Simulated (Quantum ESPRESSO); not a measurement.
# CsPbBr3 (cubic perovskite type): gap and tunnelling decay against the lattice constant, part 2 of 4

How does squeezing or stretching CsPbBr3 (cubic perovskite type) change its quality as a tunnel barrier?

Quantum ESPRESSO 7.5; plane-wave DFT, PBE, GBRV ultrasoft pseudopotentials.

So far: The starting structure; Self-consistent run, a = 5.728 Å.

## (3) Complex band structure, a = 5.728 Å

Level of this step: complex band structure by pwcond; plane-wave DFT, PBE, GBRV ultrasoft pseudopotentials (Quantum ESPRESSO).

ikind = 0 solves one period of the crystal for all kz, real and complex, at each energy and k across. ewind and epsproj trim the two-dimensional plane-wave basis; nz1 sets the subslabs.

The input, a0.cbs.in:

```
&inputcond
  outdir = './out'
  prefixl = 'a0.scf'
  band_file = 'a0.cbs'
  ikind = 0
  ewind = 4.0
  epsproj = 1e-05
  nz1 = 7
  energy0 = 5.98
  denergy = -0.23
/
3
  0.00000000 0.00000000 1.00000000
  0.50000000 0.00000000 1.00000000
  0.50000000 0.50000000 1.00000000
31
```

Command:

```
$ OMP_NUM_THREADS=1 mpirun -n 4 pwcond.x -in a0.cbs.in > a0.cbs.out
```

The program printed:

```text
[banner, memory and clock lines left out]
Program PWCOND v.7.5 starts

          URL

     ./out/a0.scf.save/

     IMPORTANT: XC functional enforced from input :
     Exchange-correlation= PBE
                           (   1   4   3   4   0   0   0)
     Any further DFT definition will be discarded
     Please, verify this is what you really want

     Check: negative core charge=   -0.000004

     negative rho (up, down):  1.384E-02 0.000E+00
     Reading collected, re-writing distributed wavefunctions

===== INPUT FILE containing the left lead =====

     GEOMETRY:

     lattice parameter (alat)  =      10.8244  a.u.
     the volume                =    1268.2522 (a.u.)^3
     the cross section         =     117.1666 (a.u.)^2
     l of the unit cell        =       1.0000 (alat)
     number of atoms/cell      =            5
     number of atomic types    =            3

     crystal axes: (cart. coord. in units of alat)
               a(1) = (  1.0000  0.0000  0.0000 )
               a(2) = (  0.0000  1.0000  0.0000 )
               a(3) = (  0.0000  0.0000  1.0000 )

   Cartesian axes

     site n.     atom                  positions (alat units)
          1        Cs     tau(  1)=(  0.0000  0.0000  1.0000  )
          2        Br     tau(  2)=(  0.5000  0.5000  1.0000  )
          3        Pb     tau(  3)=(  0.5000  0.5000  0.5000  )
          4        Br     tau(  4)=(  0.5000  0.0000  0.5000  )
          5        Br     tau(  5)=(  0.0000  0.5000  0.5000  )

     nr1s                      =           45
     nr2s                      =           45
     nr3s                      =           45
     nr1sx                     =           45
     nr2sx                     =           45
     nr3sx                     =           45
     nr1                       =           50
     nr2                       =           50
     nr3                       =           50
     nr1x                      =           50
     nr2x                      =           50
     nr3x                      =           50

 _______________________________
  Radii of nonlocal spheres:

     type       ibeta     ang. mom.          radius (alat units)
       Cs         1         0                    0.2140
       Cs         2         0                    0.2140
       Cs         3         1                    0.2140
       Cs         4         1                    0.2140
       Cs         5         2                    0.2140
       Cs         6         2                    0.2140
       Br         1         0                    0.1858
       Br         2         0                    0.1858
       Br         3         1                    0.1858
       Br         4         1                    0.1858
       Br         5         2                    0.1858
       Br         6         2                    0.1858
       Pb         1         0                    0.2147
       Pb         2         0                    0.2147
       Pb         3         1                    0.2147
       Pb         4         1                    0.2147
       Pb         5         2                    0.2147
       Pb         6         2                    0.2147
----- General information -----

----- Complex band structure calculation -----

     nrx                       =           45
     nry                       =           45
     nz1                       =            7

     energy0               =         6.0E+00
     denergy               =        -2.3E-01
     nenergy               =         31
     ecut2d                =         4.0E+01
     ewind                 =         4.0E+00
     epsproj               =         1.0E-05

     number of k_|| points=    3
                       cryst. coord.
        k(    1) = (   0.0000000   0.0000000), wk =   0.3333333
        k(    2) = (   0.5000000   0.0000000), wk =   0.3333333
        k(    3) = (   0.5000000   0.5000000), wk =   0.3333333
----- Information about left lead -----

     nocros                   =           36
     noins                    =           54
     norb                     =          126
     norbf                    =          126
     nrz                      =           45

      iorb      type   ibeta   ang. mom.   m       position (alat)
        1        1       1        0        1   taunew(   1)=(  0.0000  0.0000  0.0000)
        2        1       2        0        1   taunew(   2)=(  0.0000  0.0000  0.0000)
        3        1       3        1        1   taunew(   3)=(  0.0000  0.0000  0.0000)
        4        1       3        1        2   taunew(   4)=(  0.0000  0.0000  0.0000)
        5        1       3        1        3   taunew(   5)=(  0.0000  0.0000  0.0000)
        6        1       4        1        1   taunew(   6)=(  0.0000  0.0000  0.0000)
        7        1       4        1        2   taunew(   7)=(  0.0000  0.0000  0.0000)
        8        1       4        1        3   taunew(   8)=(  0.0000  0.0000  0.0000)
        9        1       5        2        1   taunew(   9)=(  0.0000  0.0000  0.0000)
       10        1       5        2        2   taunew(  10)=(  0.0000  0.0000  0.0000)
       11        1       5        2        3   taunew(  11)=(  0.0000  0.0000  0.0000)
       12        1       5        2        4   taunew(  12)=(  0.0000  0.0000  0.0000)
       13        1       5        2        5   taunew(  13)=(  0.0000  0.0000  0.0000)
       14        1       6        2        1   taunew(  14)=(  0.0000  0.0000  0.0000)
       15        1       6        2        2   taunew(  15)=(  0.0000  0.0000  0.0000)
       16        1       6        2        3   taunew(  16)=(  0.0000  0.0000  0.0000)
       17        1       6        2        4   taunew(  17)=(  0.0000  0.0000  0.0000)
       18        1       6        2        5   taunew(  18)=(  0.0000  0.0000  0.0000)
       19        2       1        0        1   taunew(  19)=(  0.5000  0.5000  0.0000)
       20        2       2        0        1   taunew(  20)=(  0.5000  0.5000  0.0000)
       21        2       3        1        1   taunew(  21)=(  0.5000  0.5000  0.0000)
       22        2       3        1        2   taunew(  22)=(  0.5000  0.5000  0.0000)
       23        2       3        1        3   taunew(  23)=(  0.5000  0.5000  0.0000)
       24        2       4        1        1   taunew(  24)=(  0.5000  0.5000  0.0000)
       25        2       4        1        2   taunew(  25)=(  0.5000  0.5000  0.0000)
       26        2       4        1        3   taunew(  26)=(  0.5000  0.5000  0.0000)
       27        2       5        2        1   taunew(  27)=(  0.5000  0.5000  0.0000)
       28        2       5        2        2   taunew(  28)=(  0.5000  0.5000  0.0000)
[...]
56        2       2        0        1   taunew(  56)=(  0.5000  0.0000  0.5000)
       57        2       3        1        1   taunew(  57)=(  0.5000  0.0000  0.5000)
       58        2       3        1        2   taunew(  58)=(  0.5000  0.0000  0.5000)
       59        2       3        1        3   taunew(  59)=(  0.5000  0.0000  0.5000)
       60        2       4        1        1   taunew(  60)=(  0.5000  0.0000  0.5000)
       61        2       4        1        2   taunew(  61)=(  0.5000  0.0000  0.5000)
       62        2       4        1        3   taunew(  62)=(  0.5000  0.0000  0.5000)
       63        2       5        2        1   taunew(  63)=(  0.5000  0.0000  0.5000)
       64        2       5        2        2   taunew(  64)=(  0.5000  0.0000  0.5000)
       65        2       5        2        3   taunew(  65)=(  0.5000  0.0000  0.5000)
       66        2       5        2        4   taunew(  66)=(  0.5000  0.0000  0.5000)
       67        2       5        2        5   taunew(  67)=(  0.5000  0.0000  0.5000)
       68        2       6        2        1   taunew(  68)=(  0.5000  0.0000  0.5000)
       69        2       6        2        2   taunew(  69)=(  0.5000  0.0000  0.5000)
       70        2       6        2        3   taunew(  70)=(  0.5000  0.0000  0.5000)
       71        2       6        2        4   taunew(  71)=(  0.5000  0.0000  0.5000)
       72        2       6        2        5   taunew(  72)=(  0.5000  0.0000  0.5000)
       73        2       1        0        1   taunew(  73)=(  0.0000  0.5000  0.5000)
       74        2       2        0        1   taunew(  74)=(  0.0000  0.5000  0.5000)
       75        2       3        1        1   taunew(  75)=(  0.0000  0.5000  0.5000)
       76        2       3        1        2   taunew(  76)=(  0.0000  0.5000  0.5000)
       77        2       3        1        3   taunew(  77)=(  0.0000  0.5000  0.5000)
       78        2       4        1        1   taunew(  78)=(  0.0000  0.5000  0.5000)
       79        2       4        1        2   taunew(  79)=(  0.0000  0.5000  0.5000)
       80        2       4        1        3   taunew(  80)=(  0.0000  0.5000  0.5000)
       81        2       5        2        1   taunew(  81)=(  0.0000  0.5000  0.5000)
       82        2       5        2        2   taunew(  82)=(  0.0000  0.5000  0.5000)
       83        2       5        2        3   taunew(  83)=(  0.0000  0.5000  0.5000)
       84        2       5        2        4   taunew(  84)=(  0.0000  0.5000  0.5000)
       85        2       5        2        5   taunew(  85)=(  0.0000  0.5000  0.5000)
       86        2       6        2        1   taunew(  86)=(  0.0000  0.5000  0.5000)
       87        2       6        2        2   taunew(  87)=(  0.0000  0.5000  0.5000)
       88        2       6        2        3   taunew(  88)=(  0.0000  0.5000  0.5000)
       89        2       6        2        4   taunew(  89)=(  0.0000  0.5000  0.5000)
       90        2       6        2        5   taunew(  90)=(  0.0000  0.5000  0.5000)
       91        1       1        0        1   taunew(  91)=(  0.0000  0.0000  1.0000)
       92        1       2        0        1   taunew(  92)=(  0.0000  0.0000  1.0000)
       93        1       3        1        1   taunew(  93)=(  0.0000  0.0000  1.0000)
       94        1       3        1        2   taunew(  94)=(  0.0000  0.0000  1.0000)
       95        1       3        1        3   taunew(  95)=(  0.0000  0.0000  1.0000)
       96        1       4        1        1   taunew(  96)=(  0.0000  0.0000  1.0000)
       97        1       4        1        2   taunew(  97)=(  0.0000  0.0000  1.0000)
       98        1       4        1        3   taunew(  98)=(  0.0000  0.0000  1.0000)
       99        1       5        2        1   taunew(  99)=(  0.0000  0.0000  1.0000)
      100        1       5        2        2   taunew( 100)=(  0.0000  0.0000  1.0000)
      101        1       5        2        3   taunew( 101)=(  0.0000  0.0000  1.0000)
      102        1       5        2        4   taunew( 102)=(  0.0000  0.0000  1.0000)
      103        1       5        2        5   taunew( 103)=(  0.0000  0.0000  1.0000)
      104        1       6        2        1   taunew( 104)=(  0.0000  0.0000  1.0000)
      105        1       6        2        2   taunew( 105)=(  0.0000  0.0000  1.0000)
      106        1       6        2        3   taunew( 106)=(  0.0000  0.0000  1.0000)
      107        1       6        2        4   taunew( 107)=(  0.0000  0.0000  1.0000)
      108        1       6        2        5   taunew( 108)=(  0.0000  0.0000  1.0000)
      109        2       1        0        1   taunew( 109)=(  0.5000  0.5000  1.0000)
      110        2       2        0        1   taunew( 110)=(  0.5000  0.5000  1.0000)
      111        2       3        1        1   taunew( 111)=(  0.5000  0.5000  1.0000)
      112        2       3        1        2   taunew( 112)=(  0.5000  0.5000  1.0000)
      113        2       3        1        3   taunew( 113)=(  0.5000  0.5000  1.0000)
      114        2       4        1        1   taunew( 114)=(  0.5000  0.5000  1.0000)
      115        2       4        1        2   taunew( 115)=(  0.5000  0.5000  1.0000)
      116        2       4        1        3   taunew( 116)=(  0.5000  0.5000  1.0000)
      117        2       5        2        1   taunew( 117)=(  0.5000  0.5000  1.0000)
      118        2       5        2        2   taunew( 118)=(  0.5000  0.5000  1.0000)
      119        2       5        2        3   taunew( 119)=(  0.5000  0.5000  1.0000)
      120        2       5        2        4   taunew( 120)=(  0.5000  0.5000  1.0000)
      121        2       5        2        5   taunew( 121)=(  0.5000  0.5000  1.0000)
      122        2       6        2        1   taunew( 122)=(  0.5000  0.5000  1.0000)
      123        2       6        2        2   taunew( 123)=(  0.5000  0.5000  1.0000)
      124        2       6        2        3   taunew( 124)=(  0.5000  0.5000  1.0000)
      125        2       6        2        4   taunew( 125)=(  0.5000  0.5000  1.0000)
      126        2       6        2        5   taunew( 126)=(  0.5000  0.5000  1.0000)
 ngper, shell number =          373          51
 ngper, n2d =          373         251
---  E-Ef =    5.9800000  k =    0.0000000   0.0000000
---  ie =          1  ik =          1
 Nchannels of the left tip =            6
 Right moving states:
   k1(2pi/a)   k2(2pi/a)   E-Ef (eV)
  -0.0681397   0.0000000   5.9800000
  -0.2229384  -0.0000000   5.9800000
  -0.2229384  -0.0000000   5.9800000
   0.3276750   0.0000000   5.9800000
   0.3276750   0.0000000   5.9800000
  -0.3954947  -0.0000000   5.9800000
 Left moving states:
   k1(2pi/a)   k2(2pi/a)   E-Ef (eV)
   0.0681397   0.0000000   5.9800000
   0.2229383  -0.0000000   5.9800000
   0.2229383  -0.0000000   5.9800000
  -0.3276750   0.0000000   5.9800000
  -0.3276750   0.0000000   5.9800000
   0.3954947  -0.0000000   5.9800000

---  E-Ef =    5.7500000  k =    0.0000000   0.0000000
---  ie =          2  ik =          1
 Nchannels of the left tip =            1
 Right moving states:
   k1(2pi/a)   k2(2pi/a)   E-Ef (eV)
  -0.1036659   0.0000000   5.7500000
 Left moving states:
   k1(2pi/a)   k2(2pi/a)   E-Ef (eV)
   0.1036659   0.0000000   5.7500000
[... further energies and points left out ...]
---  E-Ef =   -0.6900000  k =    0.5000000   0.5000000
---  ie =         30  ik =          3
 Nchannels of the left tip =            1
 Right moving states:
   k1(2pi/a)   k2(2pi/a)   E-Ef (eV)
   0.2450090  -0.0000000  -0.6900000
 Left moving states:
   k1(2pi/a)   k2(2pi/a)   E-Ef (eV)
  -0.2450090  -0.0000000  -0.6900000

---  E-Ef =   -0.9200000  k =    0.5000000   0.5000000
---  ie =         31  ik =          3
 Nchannels of the left tip =            0
 Right moving states:
   k1(2pi/a)   k2(2pi/a)   E-Ef (eV)
 Left moving states:
   k1(2pi/a)   k2(2pi/a)   E-Ef (eV)

Note: The following floating-point exceptions are signalling: IEEE_UNDERFLOW_FLAG
Note: The following floating-point exceptions are signalling: IEEE_UNDERFLOW_FLAG
Note: The following floating-point exceptions are signalling: IEEE_UNDERFLOW_FLAG
Note: The following floating-point exceptions are signalling: IEEE_UNDERFLOW_FLAG
```

Wall time 9.8 min (4 MPI ranks of Arm Neoverse V1, shared host); peak memory 0.48 GiB; 39 min of CPU time.

Read from the output:

| Quantity | Value |
| --- | --- |
| peak of the smallest κ at (1/2, 0) | 0.138 Å⁻¹ |
| peak of the smallest κ at (1/2, 1/2) | 0.078 Å⁻¹ |

K across = (0, 0) in the cell's reciprocal vectors; values within 0.0025 1/Å of each other count once, columns are sorted by size at each energy, a dash where no further value was kept. Table of Im kz of the slowest decaying states by energy, zero at the highest filled level of the SCF mesh:

```tsv
energy (eV)	decay 1 (Å⁻¹)	decay 2 (Å⁻¹)	decay 3 (Å⁻¹)
-0.92	0.149	0.439	0.544
-0.69	0.16	0.439	0.545
-0.46	0.168	0.437	0.544
-0.23	0.173	0.432	0.541
0.00	0.176	0.425	0.536
0.23	0.176	0.415	0.528
0.46	0.175	0.403	0.519
0.69	0.171	0.389	0.508
0.92	0.165	0.372	0.495
1.15	0.157	0.352	0.481
1.38	0.147	0.328	0.464
1.61	0.133	0.301	0.446
1.84	0.115	0.269	0.425
2.07	0.09	0.229	0.401
2.30	0.048	0.177	0.374
2.76	0.307	0.353	0.43
2.99	0.263	0.301	0.404
3.22	0.206	0.234	0.373
3.45	0.117	0.132	0.338
3.68	0.295	0.461	0.797
3.91	0.242	0.374	0.774
4.14	0.034	0.167	0.255
4.37	0.12	0.722	1.33
4.60	0.162	0.692	1.31
4.83	0.062	0.096	0.191
5.06	0.096	0.151	0.211
5.29	0.112	0.117	0.126
5.52	0.113	0.204	0.21
5.75	0.053	0.111	0.159
5.98	0.098	0.227	0.237
```

K across = (1/2, 0) in the cell's reciprocal vectors; values within 0.0025 1/Å of each other count once, columns are sorted by size at each energy, a dash where no further value was kept. Table of Im kz of the slowest decaying states by energy, zero at the highest filled level of the SCF mesh:

```tsv
energy (eV)	decay 1 (Å⁻¹)	decay 2 (Å⁻¹)	decay 3 (Å⁻¹)
-0.92	0.428	0.617	0.669
-0.69	0.076	0.439	0.636
-0.46	0.109	0.444	0.651
-0.23	0.125	0.443	0.639
0.00	0.134	0.438	0.627
0.23	0.138	0.428	0.614
0.46	0.138	0.413	0.6
0.69	0.134	0.392	0.585
0.92	0.126	0.365	0.569
1.15	0.114	0.329	0.551
1.38	0.097	0.28	0.532
1.61	0.071	0.206	0.511
1.84	0.489	0.612	0.682
2.07	0.464	0.597	0.661
2.30	0.435	0.581	0.638
2.76	0.291	0.341	0.543
2.99	0.326	0.521	0.563
3.22	0.327	0.497	0.522
3.45	0.322	0.469	0.503
3.68	0.282	0.374	0.438
3.91	0.182	0.368	0.402
4.14	0.346	0.36	0.38
4.37	0.309	0.313	0.319
4.60	0.173	0.219	0.243
4.83	0.053	0.138	0.357
5.06	0.219	0.312	0.365
5.29	0.055	0.084	0.167
5.52	0.041	0.121	0.164
5.75	0.096	0.105	0.125
5.98	0.014	0.102	0.115
```

K across = (1/2, 1/2) in the cell's reciprocal vectors; values within 0.0025 1/Å of each other count once, columns are sorted by size at each energy, a dash where no further value was kept. The Im kz of the slowest decaying states by energy, zero at the highest filled level of the SCF mesh:

```tsv
energy (eV)	decay 1 (Å⁻¹)	decay 2 (Å⁻¹)	decay 3 (Å⁻¹)
-0.92	0.218	0.358	0.505
-0.69	0.365	0.577	0.6
-0.46	0.365	0.577	0.652
-0.23	0.359	0.577	0.681
0.00	0.005	0.347	0.574
0.23	0.066	0.329	0.57
0.46	0.078	0.302	0.564
0.69	0.076	0.264	0.556
0.92	0.063	0.207	0.547
1.15	0.028	0.091	0.536
1.38	0.523	0.672	0.779
1.61	0.509	0.657	0.759
1.84	0.045	0.492	0.639
2.07	0.21	0.473	0.62
2.30	0.283	0.452	0.598
2.76	0.382	0.401	0.548
2.99	0.369	0.429	0.519
3.22	0.333	0.487	0.504
3.45	0.289	0.453	0.5
3.68	0.235	0.414	0.494
3.91	0.157	0.371	0.444
4.14	0.321	0.384	0.481
4.37	0.259	0.309	0.437
4.60	0.171	0.201	0.381
4.83	0.312	0.453	0.536
5.06	0.218	0.443	0.491
5.29	0.062	0.115	0.43
5.52	0.044	0.168	0.373
5.75	0.095	0.199	0.285
5.98	0.039	0.11	0.124
```

## (4) Ground state, a = 5.911 Å

The input, a1.scf.in:

```
&control
  prefix = 'a1.scf'
  outdir = './out'
  pseudo_dir = './pseudo'
  calculation = 'scf'
  tprnfor = .true.
/
&system
  ibrav = 0
  nat = 5
  ntyp = 3
  ecutwfc = 40
  ecutrho = 200
  occupations = 'fixed'
  nbnd = 26
/
&electrons
  conv_thr = 1e-09
  mixing_beta = 0.6
  electron_maxstep = 120
/
ATOMIC_SPECIES
  Cs  132.9055  cs_pbe_v1.uspp.F.UPF
  Br  79.9040  br_pbe_v1.4.uspp.F.UPF
  Pb  207.2000  pb_pbe_v1.uspp.F.UPF
CELL_PARAMETERS angstrom
  5.91100000000000 0.00000000000000 0.00000000000000
  0.00000000000000 5.91100000000000 0.00000000000000
  0.00000000000000 0.00000000000000 5.91100000000000
ATOMIC_POSITIONS crystal
  Cs  0.000000000000 0.000000000000 0.000000000000
  Br  0.500000000000 0.500000000000 0.000000000000
  Pb  0.500000000000 0.500000000000 0.500000000000
  Br  0.500000000000 0.000000000000 0.500000000000
  Br  0.000000000000 0.500000000000 0.500000000000
K_POINTS automatic
  4 4 4 0 0 0
```

Command:

```
$ OMP_NUM_THREADS=1 mpirun -n 4 pw.x -nk 4 -in a1.scf.in > a1.scf.out
```

The program printed:

```text
[banner, memory and clock lines left out]
Program PWSCF v.7.5 starts
[...]
Message from routine setup:
[...]
number of electrons       =        44.00
     number of Kohn-Sham states=           26
     kinetic-energy cutoff     =      40.0000  Ry
     charge density cutoff     =     200.0000  Ry
[...]
number of k points=    10
[...]
Dense  grid:    66635 G-vectors     FFT dimensions: (  54,  54,  54)
[...]
negative rho (up, down):  1.421E-02 0.000E+00
     Starting wfcs are   34 randomized atomic wfcs
[...]
negative rho (up, down):  1.282E-02 0.000E+00
[...]
estimated scf accuracy    <       0.14299617 Ry
[...]
negative rho (up, down):  1.313E-02 0.000E+00
[...]
estimated scf accuracy    <       0.01900481 Ry
[...]
negative rho (up, down):  1.300E-02 0.000E+00
[...]
estimated scf accuracy    <       0.00084305 Ry
[...]
negative rho (up, down):  1.304E-02 0.000E+00
[...]
estimated scf accuracy    <       0.00003995 Ry
[...]
negative rho (up, down):  1.323E-02 0.000E+00
[...]
estimated scf accuracy    <       0.00000426 Ry
[...]
negative rho (up, down):  1.327E-02 0.000E+00
[...]
estimated scf accuracy    <       0.00000027 Ry
[...]
negative rho (up, down):  1.327E-02 0.000E+00
[...]
estimated scf accuracy    <          8.9E-09 Ry
[...]
negative rho (up, down):  1.327E-02 0.000E+00
[...]
highest occupied, lowest unoccupied level (ev):     3.5809    5.1986
!    total energy              =    -368.24136464 Ry
     estimated scf accuracy    <          6.6E-10 Ry
[...]
one-electron contribution =     -99.15832487 Ry
     hartree contribution      =      68.92008337 Ry
     xc contribution           =    -172.11804941 Ry
     ewald contribution        =    -165.88507374 Ry
     convergence has been achieved in   8 iterations
     negative rho (up, down):  1.327E-02 0.000E+00
[...]
Total force =     0.000000     Total SCF correction =     0.000000
[...]
```

It took 15 s on 4 MPI ranks; peak memory 0.55 GiB.

Read from the output:

| Item | Value |
| --- | --- |
| free energy | -5010.1790 eV |
| valence top, on the run's zero | 3.581 eV |
| conduction bottom, on the run's zero | 5.199 eV |
| gap by band count | 1.618 eV |

(Continued in part 3 of 4.)

[Logs are printed without paths, hosts, clocks, repeated set-up lines and the standing remarks that a program may print on its own settings, such as how far it seeks lower states.]

[Hosts, paths, dates, database ids (printed as entryN), source tags and the programs' standing remarks are cut or masked in the printed files.]

[Maps of the electrostatic potential energy from the unnamed code leave out the sawtooth potential of an applied field or a dipole correction, so their vacuum need not be flat; planar profiles and work functions include it.]
